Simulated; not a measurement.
## Lattice dynamics of SrHfO3 (model cell, started as cubic perovskite with Hf in the octahedra)

How does SrHfO3 (model cell, started as cubic perovskite with Hf in the octahedra) vibrate, and is this structure a minimum?

Main program and level: unnamed code; DFT LDA, scalar-relativistic, plane waves, PAW; PAW set soft_1.

The structure was built from a prototype and need not be the compound's stable phase.

### Step 1. The starting structure

The structure is cubic, space group Pm-3m (No. 221). Conventional cell: a = 4.100 Å, b = 4.100 Å, c = 4.100 Å, α = 90.00°, β = 90.00°, γ = 90.00°. Nearest to Sr lie 12 O at 2.90 Å. Nearest to Hf lie 6 O at 2.05 Å. Nearest to O lie 2 Hf at 2.05 Å and 4 Sr at 2.90 Å. Farther neighbours and most contacts between anions are not listed.

Structure file:

```cif
data_structure
_symmetry_space_group_name_H-M 'Pm-3m'
_symmetry_Int_Tables_number 221
_cell_length_a 4.1000
_cell_length_b 4.1000
_cell_length_c 4.1000
_cell_angle_alpha 90.000
_cell_angle_beta 90.000
_cell_angle_gamma 90.000
_cell_volume 68.92
loop_
_atom_site_label
_atom_site_type_symbol
_atom_site_symmetry_multiplicity
_atom_site_Wyckoff_symbol
_atom_site_fract_x
_atom_site_fract_y
_atom_site_fract_z
_atom_site_occupancy
Sr1 Sr 1 a 0.00000 0.00000 0.00000 1
Hf1 Hf 1 b 0.50000 0.50000 0.50000 1
O1 O 3 c 0.50000 0.50000 0.00000 1
```

### Step 2. Bringing the structure to rest

Harmonic phonons are second derivatives at a point where the forces vanish, and they are wanted at zero stress, so atoms and cell are relaxed first.

input.yaml reads:

```yaml
crystal:
  lattice:
    - [4.1, 0.0, 0.0]
    - [0.0, 4.1, 0.0]
    - [0.0, 0.0, 4.1]
  atoms:
    - { symbol: Sr, position: [0.0, 0.0, 0.0] }
    - { symbol: Hf, position: [0.5, 0.5, 0.5] }
    - { symbol: O, position: [0.5, 0.5, 0.0] }
    - { symbol: O, position: [0.5, 0.0, 0.5] }
    - { symbol: O, position: [0.0, 0.5, 0.5] }
kpoints:
  mp_grid: { grid: [6, 6, 6] }
hamiltonian:
  xc: lda
  pseudopotentials: { kind: paw, paw: { folder: soft_1 }, xc_functional: pbe }
scf:
  occupations: { method: gaussian, width: 0.02 }
output:
  forces: true
  stress: true
  eigenvalues: true
  write_density: true
  write_potential: true
  elf: true
  volumetric_format: npy
relax:
  adjacent_minimum: "off"
  f_tol: 0.005
  max_steps: 80
  cell: { stress_tol: 0.05 }
```

The run is started by

```console
$ dft run input.yaml --threads 8 --pin off --max-ram 16384MiB --backend cpu --events-out ev --progress --plain --runs-dir out
```

Numbers of over 12 decimals in the logs are rounded to 6 here.

What it wrote:

```text
Engine: dft, aarch64-unknown-linux-gnu
Pseudopotentials: kind: paw
Pseudopotential: Sr, paw, valence charge 10, recommended cutoff 420 eV (normal), soft_1/Sr.paw
Pseudopotential: Hf, paw, valence charge 26, recommended cutoff 420 eV (normal), soft_1/Hf.paw
Pseudopotential: O, paw, valence charge 6, recommended cutoff 420 eV (normal), soft_1/O.paw
Functional definition: SPW92
  exchange = slater_x
  correlation = pw_c
Crystal: 5 atoms, lattice volume = 68.921 Å³
Basis set: ecut = 420 eV, 1357 PW (Γ)
Bands: 33, of which v1, the nominal top of the filled ones, is band 27 counted from 1 (26 counted from 0)
Symmetry: 48 space group operations
Space group: Pm-3m (ITA 221), of the structure as read, at distance tolerance 4.1e-5 Å
k-points: 20 of 216
Non-local potential: Sr, projectors of the file, l = 0: 3, l = 1: 2, l = 2: 2
Non-local potential: Hf, projectors of the file, l = 0: 3, l = 1: 2, l = 2: 2, l = 3: 3
Non-local potential: O, projectors of the file, l = 0: 2, l = 1: 2, l = 2: 1
PAW form: soft (Blöchl's): semilocal exchange-correlation on the pseudo side does not see the compensation charge
PAW frozen core: Sr, regenerated for the run's functional, and the local potential with it (the file was generated under x = pbe(κ = 0.804, μ = 0.219515), c = pbe(β = 0.066725))
PAW frozen core: Hf, regenerated for the run's functional, and the local potential with it (the file was generated under x = pbe(κ = 0.804, μ = 0.219515), c = pbe(β = 0.066725))
PAW frozen core: O, regenerated for the run's functional, and the local potential with it (the file was generated under x = pbe(κ = 0.804, μ = 0.219515), c = pbe(β = 0.066725))
PAW one-centre angular grid: Sr, 110 points (default); XC on 64 Gauss nodes
PAW one-centre angular grid: Hf, 590 points (default); XC on 64 Gauss nodes
PAW one-centre angular grid: O, 110 points (default); XC on 64 Gauss nodes
Initial density: superposition of atomic densities (chi_scale 0.1, normalization cell, long waves kept (reshape's long-wave potential 0.00 eV rms))
Initial wavefunctions: pseudopotential atomic-orbital guess
Functional: x = slater, c = lda
SCF iter   1: F=—  HF=-20598.537019 eV  |F-HF|=—  |Δ(HF+E_count)|=         —  Δρ=9.17e-2  dr2=4.84e0  ethr=3.10e-3  ⟨swp⟩=8.1  Hψ=3088  notcnv=0
preconditioner: auto → Resta (q_TF=auto, 2.620 Å⁻¹)  ε∞=4.7  [insulator: Δε(μ)=2.158 eV  Ē_g=15.423 eV  σ=0.020 eV  W_gap=1.00  n_scr=18 (ndim 8)  ℏωp=29.7 eV  f_vac=0.000  D(μ)=0.00/eV (n_scr^D=0)  ε∞_Penn≈4.7]
SCF iter   2: F=—  HF=-20597.389069 eV  |F-HF|=—  |Δ(HF+E_count)|=    1.15e0  Δρ=3.37e-2  dr2=6.88e-1  ethr=3.10e-3  ⟨swp⟩=2.9  Hψ=1507  notcnv=0  defer=34
SCF iter   3: F=—  HF=-20597.196682 eV  |F-HF|=—  |Δ(HF+E_count)|=   1.92e-1  Δρ=1.84e-2  dr2=2.07e-1  ethr=1.27e-3  ⟨swp⟩=2.0  Hψ=1062  notcnv=0  defer=34
SCF iter   4: F=—  HF=-20597.148995 eV  |F-HF|=—  |Δ(HF+E_count)|=   4.77e-2  Δρ=5.79e-3  dr2=1.24e-2  ethr=3.83e-4  ⟨swp⟩=2.9  Hψ=1300  notcnv=0  defer=34
SCF iter   5: F=—  HF=-20597.153393 eV  |F-HF|=—  |Δ(HF+E_count)|=   4.40e-3  Δρ=2.18e-3  dr2=2.86e-3  ethr=2.29e-5  ⟨swp⟩=2.0  Hψ=1175  notcnv=0  defer=36
SCF iter   6: F=—  HF=-20597.152424 eV  |F-HF|=—  |Δ(HF+E_count)|=   9.69e-4  Δρ=3.55e-4  dr2=9.41e-5  ethr=5.30e-6  ⟨swp⟩=2.0  Hψ=1232  notcnv=0  defer=36
SCF iter   7: F=—  HF=-20597.152506 eV  |F-HF|=—  |Δ(HF+E_count)|=   8.14e-5  Δρ=1.42e-4  dr2=1.32e-5  ethr=1.74e-7  ⟨swp⟩=2.0  Hψ=1155  notcnv=0  defer=36
SCF iter   8: F=—  HF=-20597.152510 eV  |F-HF|=—  |Δ(HF+E_count)|=   4.68e-6  Δρ=4.35e-5  dr2=1.39e-6  ethr=2.45e-8  ⟨swp⟩=2.0  Hψ=1034  notcnv=0  defer=36
SCF iter   9: F=-20597.152510 eV  HF=-20597.152510 eV  |F-HF|=5.42e-8  |Δ(HF+E_count)|=   1.49e-8  Δρ=9.16e-6  dr2=7.45e-8  ethr=1.85e-10  ⟨swp⟩=15.8  Hψ=5779  notcnv=0
SCF 1 converged in 9 iterations: F = -20597.152510 eV  dr2 = 7.45e-8
  greatest PAW one-centre occupation: 0.998 electrons in one spin orbital (limit 2), on the Hf atom at site 1 (counted from 0), in its partial waves of l = 3
relax step   1: F+E_penalty+E_count = -20597.15251040 eV  Δ(F+E_penalty+E_count) = +0.000e0 eV  max|allowed force component| = 3.881e-29 eV/Å  Δτ_max = 0.0000 Å  P = -4.048 GPa  Ω = 68.921 Å³  (9 SCF iters, dr2 threshold 1.00e-7 eV, accepted)
Crystal: 5 atoms, lattice volume = 66.798 Å³
Basis set: ecut = 420 eV, 1309 PW (Γ)
Initial density: handed on by an earlier stage of this run
Initial wavefunctions: those handed on with the density
iter 1 solved again at ethr=1.42e-5 eV; its pass at ethr=3.10e-3 eV (dr2=7.66e-3 eV) is discarded
SCF iter   1: F=—  HF=-20597.178597 eV  |F-HF|=—  |Δ(HF+E_count)|=         —  Δρ=3.60e-3  dr2=8.20e-3  ethr=1.42e-5  ⟨swp⟩=1.8  Hψ=3348  notcnv=0
preconditioner: auto → Resta (q_TF=auto, 2.633 Å⁻¹)  ε∞=4.3  [insulator: Δε(μ)=3.693 eV  Ē_g=17.958 eV  σ=0.020 eV  W_gap=1.00  n_scr=18 (ndim 8)  ℏωp=32.8 eV  f_vac=0.010  D(μ)=0.00/eV (n_scr^D=0)  ε∞_Penn≈4.3]
SCF iter   2: F=—  HF=-20597.176282 eV  |F-HF|=—  |Δ(HF+E_count)|=   2.32e-3  Δρ=1.46e-3  dr2=1.87e-3  ethr=1.42e-5  ⟨swp⟩=2.5  Hψ=1135  notcnv=0
SCF iter   3: F=—  HF=-20597.175526 eV  |F-HF|=—  |Δ(HF+E_count)|=   7.56e-4  Δρ=6.96e-4  dr2=3.42e-4  ethr=3.47e-6  ⟨swp⟩=2.1  Hψ=1094  notcnv=0
SCF iter   4: F=—  HF=-20597.175382 eV  |F-HF|=—  |Δ(HF+E_count)|=   1.44e-4  Δρ=1.74e-4  dr2=1.84e-5  ethr=6.33e-7  ⟨swp⟩=2.0  Hψ=1200  notcnv=0
SCF iter   5: F=—  HF=-20597.175393 eV  |F-HF|=—  |Δ(HF+E_count)|=   1.12e-5  Δρ=8.36e-5  dr2=3.59e-6  ethr=3.40e-8  ⟨swp⟩=2.0  Hψ=1011  notcnv=0
SCF iter   6: F=—  HF=-20597.175390 eV  |F-HF|=—  |Δ(HF+E_count)|=   3.00e-6  Δρ=2.27e-5  dr2=1.84e-7  ethr=9.26e-10  ⟨swp⟩=9.9  Hψ=5913  notcnv=0
SCF iter   7: F=-20597.175390 eV  HF=-20597.175390 eV  |F-HF|=6.66e-9  |Δ(HF+E_count)|=   2.03e-7  Δρ=5.48e-6  dr2=1.95e-8  ethr=3.41e-10  ⟨swp⟩=10.0  Hψ=5236  notcnv=0
SCF 2 converged in 7 iterations: F = -20597.175390 eV  dr2 = 1.95e-8
relax step   2: F+E_penalty+E_count = -20597.17539042 eV  Δ(F+E_penalty+E_count) = -2.288e-2 eV  max|allowed force component| = 1.231e-29 eV/Å  Δτ_max = 0.0000 Å  P = +1.685 GPa  Ω = 66.798 Å³  energy of the carried Pulay correction = +6.227e-3 eV  (7 SCF iters, dr2 threshold 5.00e-7 eV, accepted)
Crystal: 5 atoms, lattice volume = 67.408 Å³
iter 1 solved again at ethr=1.65e-6 eV; its pass at ethr=3.10e-3 eV (dr2=8.93e-4 eV) is discarded
SCF iter   1: F=—  HF=-20597.176942 eV  |F-HF|=—  |Δ(HF+E_count)|=         —  Δρ=1.08e-3  dr2=7.36e-4  ethr=1.65e-6  ⟨swp⟩=2.0  Hψ=3352  notcnv=0
preconditioner: auto → Resta (q_TF=auto, 2.629 Å⁻¹)  ε∞=4.5  [insulator: Δε(μ)=3.706 eV  Ē_g=17.004 eV  σ=0.020 eV  W_gap=1.00  n_scr=18 (ndim 8)  ℏωp=32.0 eV  f_vac=0.013  D(μ)=0.00/eV (n_scr^D=0)  ε∞_Penn≈4.5]
SCF iter   2: F=—  HF=-20597.176740 eV  |F-HF|=—  |Δ(HF+E_count)|=   2.01e-4  Δρ=4.31e-4  dr2=1.70e-4  ethr=1.36e-6  ⟨swp⟩=2.8  Hψ=1165  notcnv=0
SCF iter   3: F=—  HF=-20597.176668 eV  |F-HF|=—  |Δ(HF+E_count)|=   7.19e-5  Δρ=2.07e-4  dr2=3.19e-5  ethr=3.15e-7  ⟨swp⟩=2.0  Hψ=967  notcnv=0
SCF iter   4: F=—  HF=-20597.176656 eV  |F-HF|=—  |Δ(HF+E_count)|=   1.26e-5  Δρ=5.03e-5  dr2=1.58e-6  ethr=5.90e-8  ⟨swp⟩=2.0  Hψ=1200  notcnv=0
SCF iter   5: F=—  HF=-20597.176657 eV  |F-HF|=—  |Δ(HF+E_count)|=   1.05e-6  Δρ=2.44e-5  dr2=3.17e-7  ethr=9.26e-10  ⟨swp⟩=12.8  Hψ=6480  notcnv=0
SCF iter   6: F=-20597.176656 eV  HF=-20597.176656 eV  |F-HF|=1.27e-9  |Δ(HF+E_count)|=   3.40e-7  Δρ=6.85e-6  dr2=1.78e-8  ethr=5.86e-10  ⟨swp⟩=10.8  Hψ=5874  notcnv=0
SCF 3 converged in 6 iterations: F = -20597.176656 eV  dr2 = 1.78e-8
  Residual-converged pass: ⟨swp⟩=1.0  Hψ=740  notcnv=0  max |occ|·‖R‖ = 6.8e-9 eV (tolerance 1.0e-8 eV)  dr2=1.78e-8  dr2_onsite=5.28e-8  max |Δocc| = 0.0e0
relax step   3: F+E_penalty+E_count = -20597.17665646 eV  Δ(F+E_penalty+E_count) = -1.266e-3 eV  max|allowed force component| = 1.186e-28 eV/Å  Δτ_max = 0.0000 Å  P = -0.057 GPa  Ω = 67.408 Å³  energy of the carried Pulay correction = +4.417e-3 eV  (6 SCF iters, dr2 threshold 5.00e-7 eV, accepted)
[...]
relax step   4: F+E_penalty+E_count = -20597.17671914 eV  Δ(F+E_penalty+E_count) = -6.268e-5 eV  max|allowed force component| = 3.771e-29 eV/Å  Δτ_max = 0.0000 Å  P = -0.001 GPa  Ω = 67.388 Å³  energy of the carried Pulay correction = +4.476e-3 eV  (4 SCF iters, dr2 threshold 8.00e-9 eV, accepted)
[...]
relax step   5: F+E_penalty+E_count = -20597.17267663 eV  Δ(F+E_penalty+E_count) = +4.043e-3 eV  max|allowed force component| = 1.896e-29 eV/Å  Δτ_max = 0.0000 Å  P = -0.113 GPa  Ω = 67.388 Å³  stress off target by 1.13e-1 GPa  SCF on the basis re-selected at this cell (its energy is not comparable with the rows above)  (7 SCF iters)
[...]
relax step   6: F+E_penalty+E_count = -20597.17280853 eV  Δ(F+E_penalty+E_count) = -1.319e-4 eV  max|allowed force component| = 1.570e-29 eV/Å  Δτ_max = 0.0000 Å  P = -0.000 GPa  Ω = 67.348 Å³  energy of the carried Pulay correction = +1.176e-4 eV  (4 SCF iters, dr2 threshold 3.17e-8 eV, accepted)
iter 1 solved again at ethr=3.96e-6 eV; its pass at ethr=3.10e-3 eV (dr2=2.14e-3 eV) is discarded
SCF iter   1: F=—  HF=-20597.172752 eV  |F-HF|=—  |Δ(HF+E_count)|=         —  Δρ=7.64e-6  dr2=1.63e-8  ethr=3.96e-6  ⟨swp⟩=3.2  Hψ=4736  notcnv=0
eigensolver tolerance schedule: the retry pair's looser diagonalisation over-reported the residual by 130974.16 of it (diagonalisation noise at an unbounded share of the residual, at the tolerance the schedule requests for it); recorded, not acted on — ethr = c·dr2/N_el stays at c = 1.0e-1
preconditioner: auto → Resta (q_TF=auto, 2.630 Å⁻¹)  ε∞=4.5  [insulator: Δε(μ)=3.701 eV  Ē_g=17.021 eV  σ=0.020 eV  W_gap=1.00  n_scr=18 (ndim 8)  ℏωp=32.0 eV  f_vac=0.012  D(μ)=0.00/eV (n_scr^D=0)  ε∞_Penn≈4.5]
SCF iter   2: F=—  HF=-20597.172752 eV  |F-HF|=—  |Δ(HF+E_count)|=   4.72e-7  Δρ=3.88e-6  dr2=4.05e-9  ethr=3.02e-11  ⟨swp⟩=4.7  Hψ=2320  notcnv=0
SCF iter   3: F=—  HF=-20597.172752 eV  |F-HF|=—  |Δ(HF+E_count)|=  3.89e-10  Δρ=2.41e-6  dr2=1.80e-9  ethr=7.50e-12  ⟨swp⟩=2.0  Hψ=1174  notcnv=0
SCF iter   4: F=—  HF=-20597.172752 eV  |F-HF|=—  |Δ(HF+E_count)|=  3.86e-10  Δρ=7.22e-7  dr2=2.37e-10  ethr=3.32e-12  ⟨swp⟩=2.4  Hψ=1002  notcnv=0
SCF iter   5: F=-20597.172752 eV  HF=-20597.172752 eV  |F-HF|=7.28e-12  |Δ(HF+E_count)|=  7.28e-11  Δρ=3.37e-7  dr2=2.65e-11  ethr=1.00e-12  ⟨swp⟩=6.2  Hψ=3917  notcnv=0
SCF 7 converged in 5 iterations: F = -20597.172752 eV  dr2 = 2.65e-11
relax step   7: F+E_penalty+E_count = -20597.17275198 eV  Δ(F+E_penalty+E_count) = +5.655e-5 eV  max|allowed force component| = 7.941e-30 eV/Å  Δτ_max = 0.0000 Å  P = -0.002 GPa  Ω = 67.348 Å³  stress off target by 1.79e-3 GPa  SCF on the basis re-selected at this cell (its energy is not comparable with the rows above)  (5 SCF iters)
basis re-selected at this cell: Δ(F+E_penalty+E_count) = +5.655e-5 eV, ΔP = -0.001 GPa vs the last step (what re-selecting the basis moved, of the pressure what is left beyond the Pulay correction that the steps carried, after the strain that the cell walked since its last selection, with what the two solves' SCF thresholds leave and, on support functions, any second-order correction that the steps lacked; it is no m [...]
SCF converged after 5 iterations
Free energy (F): -20597.172752 eV
Harris-Foulkes:  -20597.172752 eV  (|F-HF|=7.28e-12)
Internal energy: -20597.172752 eV  (E = F + TS)
E sigma→0 (E₀):  -20597.172752 eV
Fermi energy:    12.340983 eV
--- Per-component energies (eV) ---
  E_band       = -139.597385
  E_kinetic    = 1146.822885
  E_local      = -9450.975332  (includes V_loc(G=0)·N_el)
  E_nonlocal   = 480.023807
  E_hartree    = 4312.916503
  E_xc         = -651.496670
  E_vxc        = -685.145351  (∫ρ·V_xc dr)
  E_paw        = -10508.375899  (= ΣΔE_a)
  E_vpaw       = -256.158980  (= ΣTr[D̂ρ^β])
  E_aug_tail   = 0.002416  (compensation charges beyond the density's cutoff)
  E_ewald      = -5929.132448
  E_core_change = 3.041987  (= ΣΔE_core)
  E_smearing   = -0.000000  (= −TS)
  E_closure    = 0.000000  (closes the sum)
  Σ components = -20597.172752   (vs F -20597.172752, Δ=0.00e0)
--- Forces (eV/Å), atoms counted from 1 ---
  atom   1  Sr     0.00000000    -0.00000000     0.00000000
  atom   2  Hf    -0.00000000    -0.00000000    -0.00000000
  atom   3  O     -0.00000000     0.00000000    -0.00000000
  atom   4  O      0.00000000     0.00000000     0.00000000
  atom   5  O      0.00000000     0.00000000    -0.00000000
  max |Σ_I F_I| component: 5.92e-30 eV/Å
--- Stress (GPa, compression-positive) ---
       -0.001787       0.000000       0.000000
        0.000000      -0.001787      -0.000000
        0.000000      -0.000000      -0.001787
  P = ⅓ Tr σ = -0.0018 GPa (-0.018 kbar)
--- Band table (eV; the first three rows and the last of 20) ---
  k-point 0: bands = [... 23 lower, 9.4740, 10.3639, 10.3639, 10.3639, 14.1915, 14.1915, 14.1915, 15.2151, ... 2 higher]
  k-point 1: bands = [... 23 lower, 9.2717, 9.5054, 10.2805, 10.2805, 14.3151, 14.8827, 14.8827, 15.7512, ... 2 higher]
  k-point 2: bands = [... 23 lower, 8.6810, 8.9174, 10.1911, 10.1911, 14.6091, 16.3059, 16.3059, 16.5798, ... 2 higher]
  k-point 19: bands = [... 23 lower, 6.8691, 10.4905, 10.4905, 10.4905, 16.7801, 16.7801, 16.7801, 18.9289, ... 2 higher]
--- Relaxed structure (5 steps of the walk, 5 accepted, 2 SCFs on fresh bases) ---
  F+E_penalty+E_count = -20597.17275198 eV   max|allowed force component| = 7.941e-30 eV/Å   (the final SCF, on the basis selected at the relaxed cell)
  cell:  # Å, volume = 67.3476 Å³
    - [4.068559, 0, 0]
    - [0, 4.068559, 0]
    - [0, 0, 4.068559]
  atoms:
    - { symbol: Sr, position: [0, 0, 0] }
    - { symbol: Hf, position: [0.5, 0.5, 0.5] }
    - { symbol: O, position: [0.5, 0.5, 0] }
    - { symbol: O, position: [0.5, 0, 0.5] }
    - { symbol: O, position: [0, 0.5, 0.5] }
```

Elapsed: 3.9 s, on 8 threads of Arm Neoverse V2, shared host; peak memory 0.44 GiB.

Step by step:

```csv
step,energy less that of the first step (eV),largest force component (eV/Å),pressure (GPa),volume (Å³)
1,0.0000,0.0000,-4.05,68.92
2,-0.0229,0.0000,1.69,66.80
3,-0.0241,0.0000,-0.06,67.41
4,-0.0242,0.0000,0.00,67.39
5*,-0.0202,0.0000,-0.11,67.39
6,-0.0203,0.0000,0.00,67.35
7*,-0.0202,0.0000,0.00,67.35
```

Relaxation steps marked * repeat the geometry before them on a plane-wave basis chosen anew for their cell, so energy and pressure can jump there.

The run keeps the 48 symmetry operations that it works with, so distortions that break them were not tested.

```csv
"conventional cell, symmetrised",before,after,change
a (Å),4.100,4.069,-0.8 %
b (Å),4.100,4.069,-0.8 %
c (Å),4.100,4.069,-0.8 %
volume (Å³/atom),13.78,13.47,-2.3 %
```

Final coordinates:

```xyz
5
Lattice="4.0686 0.0000 0.0000 0.0000 4.0686 0.0000 0.0000 0.0000 4.0686" Properties=species:S:1:pos:R:3 pbc="T T T"
Sr    0.0000    0.0000    0.0000
Hf    2.0343    2.0343    2.0343
O     2.0343    2.0343    0.0000
O     2.0343    0.0000    2.0343
O     0.0000    2.0343    2.0343
```

This step gave:

| Item | Value |
| --- | --- |
| pressure | -0.001787 GPa |
| gap on the k-mesh | 3.701 eV |
| volume per atom | 13.47 Å³ |
| direct gap on mesh | 3.828 eV |

ELF in the ac plane at fractional y = 0.500, with atoms of Hf and O within 0.2 Å of it. It is the smooth field of the valence electrons, not physical close to the nuclei.

Ten even steps from '0' (0.02) to '9' (0.85), each cell a mean:
```
00148976897300
00026899985100
43102455431013
76310123210157
99722588741389
79834899972498
47835999983596
68834899982597
99722689851489
88511245420268
54101233321024
11015788873101
00148987996300
00158964797400
```
Columns run along a (4.1 Å), rows up along c (4.1 Å). Atoms in or near the plane, at fractional coordinates: Hf at (0.50, 0.50), O at (0.50, 0.00), O at (0.00, 0.50).

Valence density in the ac plane at fractional y = 0.500, with atoms of Hf and O within 0.2 Å of it. It is the smooth field of the valence electrons, not physical close to the nuclei.

Values in e/Å³, 14 rows by 14 columns, each cell a mean:
```
 0  0  0  0  1  2  5  6  4  1  0  0  0  0
 0  0  0  0  0  1  2  3  2  1  0  0  0  0
 0  0  0  0  0  0  1  1  1  0  0  0  0  0
 0  0  0  0  0  0  1  1  1  0  0  0  0  0
 2  1  1  0  1  2  5  6  3  1  0  0  1  1
 5  3  1  1  1  5 18 24 12  3  1  1  2  4
 8  5  2  1  2  9 36 49 24  6  1  1  3  6
 6  4  1  1  2  7 27 36 18  5  1  1  2  5
 2  2  1  0  1  2  7  9  5  2  0  0  1  2
 1  1  0  0  0  1  2  2  1  1  0  0  0  1
 0  0  0  0  0  0  1  1  1  0  0  0  0  0
 0  0  0  0  0  1  1  2  1  1  0  0  0  0
 0  0  0  0  1  2  4  5  3  1  0  0  0  0
 0  0  0  0  1  2  6  8  5  2  0  0  0  0
```
Columns run along a (4.1 Å), rows up along c (4.1 Å). Atoms in or near the plane, at fractional coordinates: Hf at (0.50, 0.50), O at (0.50, 0.00), O at (0.00, 0.50).

Electrostatic potential energy in the ac plane at fractional y = 0.500, with atoms of Hf and O within 0.2 Å of it. With pseudopotentials it is smooth inside the atoms' cores, unlike the true potential.

Ten even steps from '0' (-29 eV) to '9' (16 eV), each cell a mean:
```
99999400169999
99999732589999
99999877889999
99998755678999
56986321247886
02774223226851
00473145315720
01574134225730
35885311237874
89997543468999
99999877789999
99999854799999
99999510269999
99998300059999
```
Columns run along a (4.1 Å; values clipped at the 3rd and 97th percentile), rows up along c (4.1 Å). Atoms in or near the plane, at fractional coordinates: Hf at (0.50, 0.50), O at (0.50, 0.00), O at (0.00, 0.50).

In this step the volume went from 13.78 to 13.47 Å³/atom.

### Step 3. Relaxing to small forces for the phonons

Phonons need a cell at rest on their own settings, so the relaxation is repeated with tight tolerances on forces and stress, using the mesh and the filling of the phonon run that follows.

input.yaml reads:

```yaml
crystal:
  lattice:
    - [4.0685590772, 0.0, 0.0]
    - [0.0, 4.0685590772, 0.0]
    - [0.0, 0.0, 4.0685590772]
  atoms:
    - { symbol: Sr, position: [0.0, 0.0, 0.0] }
    - { symbol: Hf, position: [0.5, 0.5, 0.5] }
    - { symbol: O, position: [0.5, 0.5, 0.0] }
    - { symbol: O, position: [0.5, 0.0, 0.5] }
    - { symbol: O, position: [0.0, 0.5, 0.5] }
kpoints:
  mp_grid: { grid: [8, 8, 8] }
hamiltonian:
  xc: lda
  pseudopotentials: { kind: paw, paw: { folder: soft_1 }, xc_functional: pbe }
scf:
  occupations: { method: fixed }
output:
  forces: true
  stress: true
  eigenvalues: true
relax:
  adjacent_minimum: "off"
  f_tol: 0.001
  max_steps: 60
  cell: { stress_tol: 0.01 }
```

What it wrote:

```text
[...]
Crystal: 5 atoms, lattice volume = 67.348 Å³
Basis set: ecut = 420 eV, 1357 PW (Γ)
Bands: 33, of which v1, the nominal top of the filled ones, is band 27 counted from 1 (26 counted from 0)
Symmetry: 48 space group operations
[...]
k-points: 35 of 512
[...]
cell:  # Å, volume = 67.3476 Å³
    - [4.0685590772, 0.0, 0.0]
    - [0.0, 4.0685590772, 0.0]
    - [0.0, 0.0, 4.0685590772]
  atoms:
    - { symbol: Sr, position: [0.0, 0.0, 0.0] }
    - { symbol: Hf, position: [0.500000, 0.500000, 0.500000] }
    - { symbol: O, position: [0.500000, 0.500000, 0.0] }
    - { symbol: O, position: [0.500000, 0.0, 0.500000] }
    - { symbol: O, position: [0.0, 0.500000, 0.500000] }
[key lines of the parts left out:]
SCF converged after 7 iterations
Free energy (F): -20597.173354 eV
Fermi energy:    10.490428 eV
P = ⅓ Tr σ = -0.0017 GPa (-0.017 kbar)
```

Run time: 1.9 s. Hardware: 8 threads; peak memory 0.47 GiB; 12 s of CPU time.

Little changed from the start: no atom moved by 0.005 Å and no cell edge by 0.1 %.

This step gave:

```
pressure : -0.001674 GPa
```

The forces vanish by symmetry and the pressure is -0.002 GPa, within the tolerances set. The cell now holds 13.47 Å³/atom.

(Part 1 of 2 ends here.)

[Logs are printed without paths, hosts, clocks, repeated set-up lines and the standing remarks that a program may print on its own settings, such as how far it seeks lower states.]

[Hosts, paths, dates, database ids (printed as entryN), source tags and the programs' standing remarks are cut or masked in the printed files.]
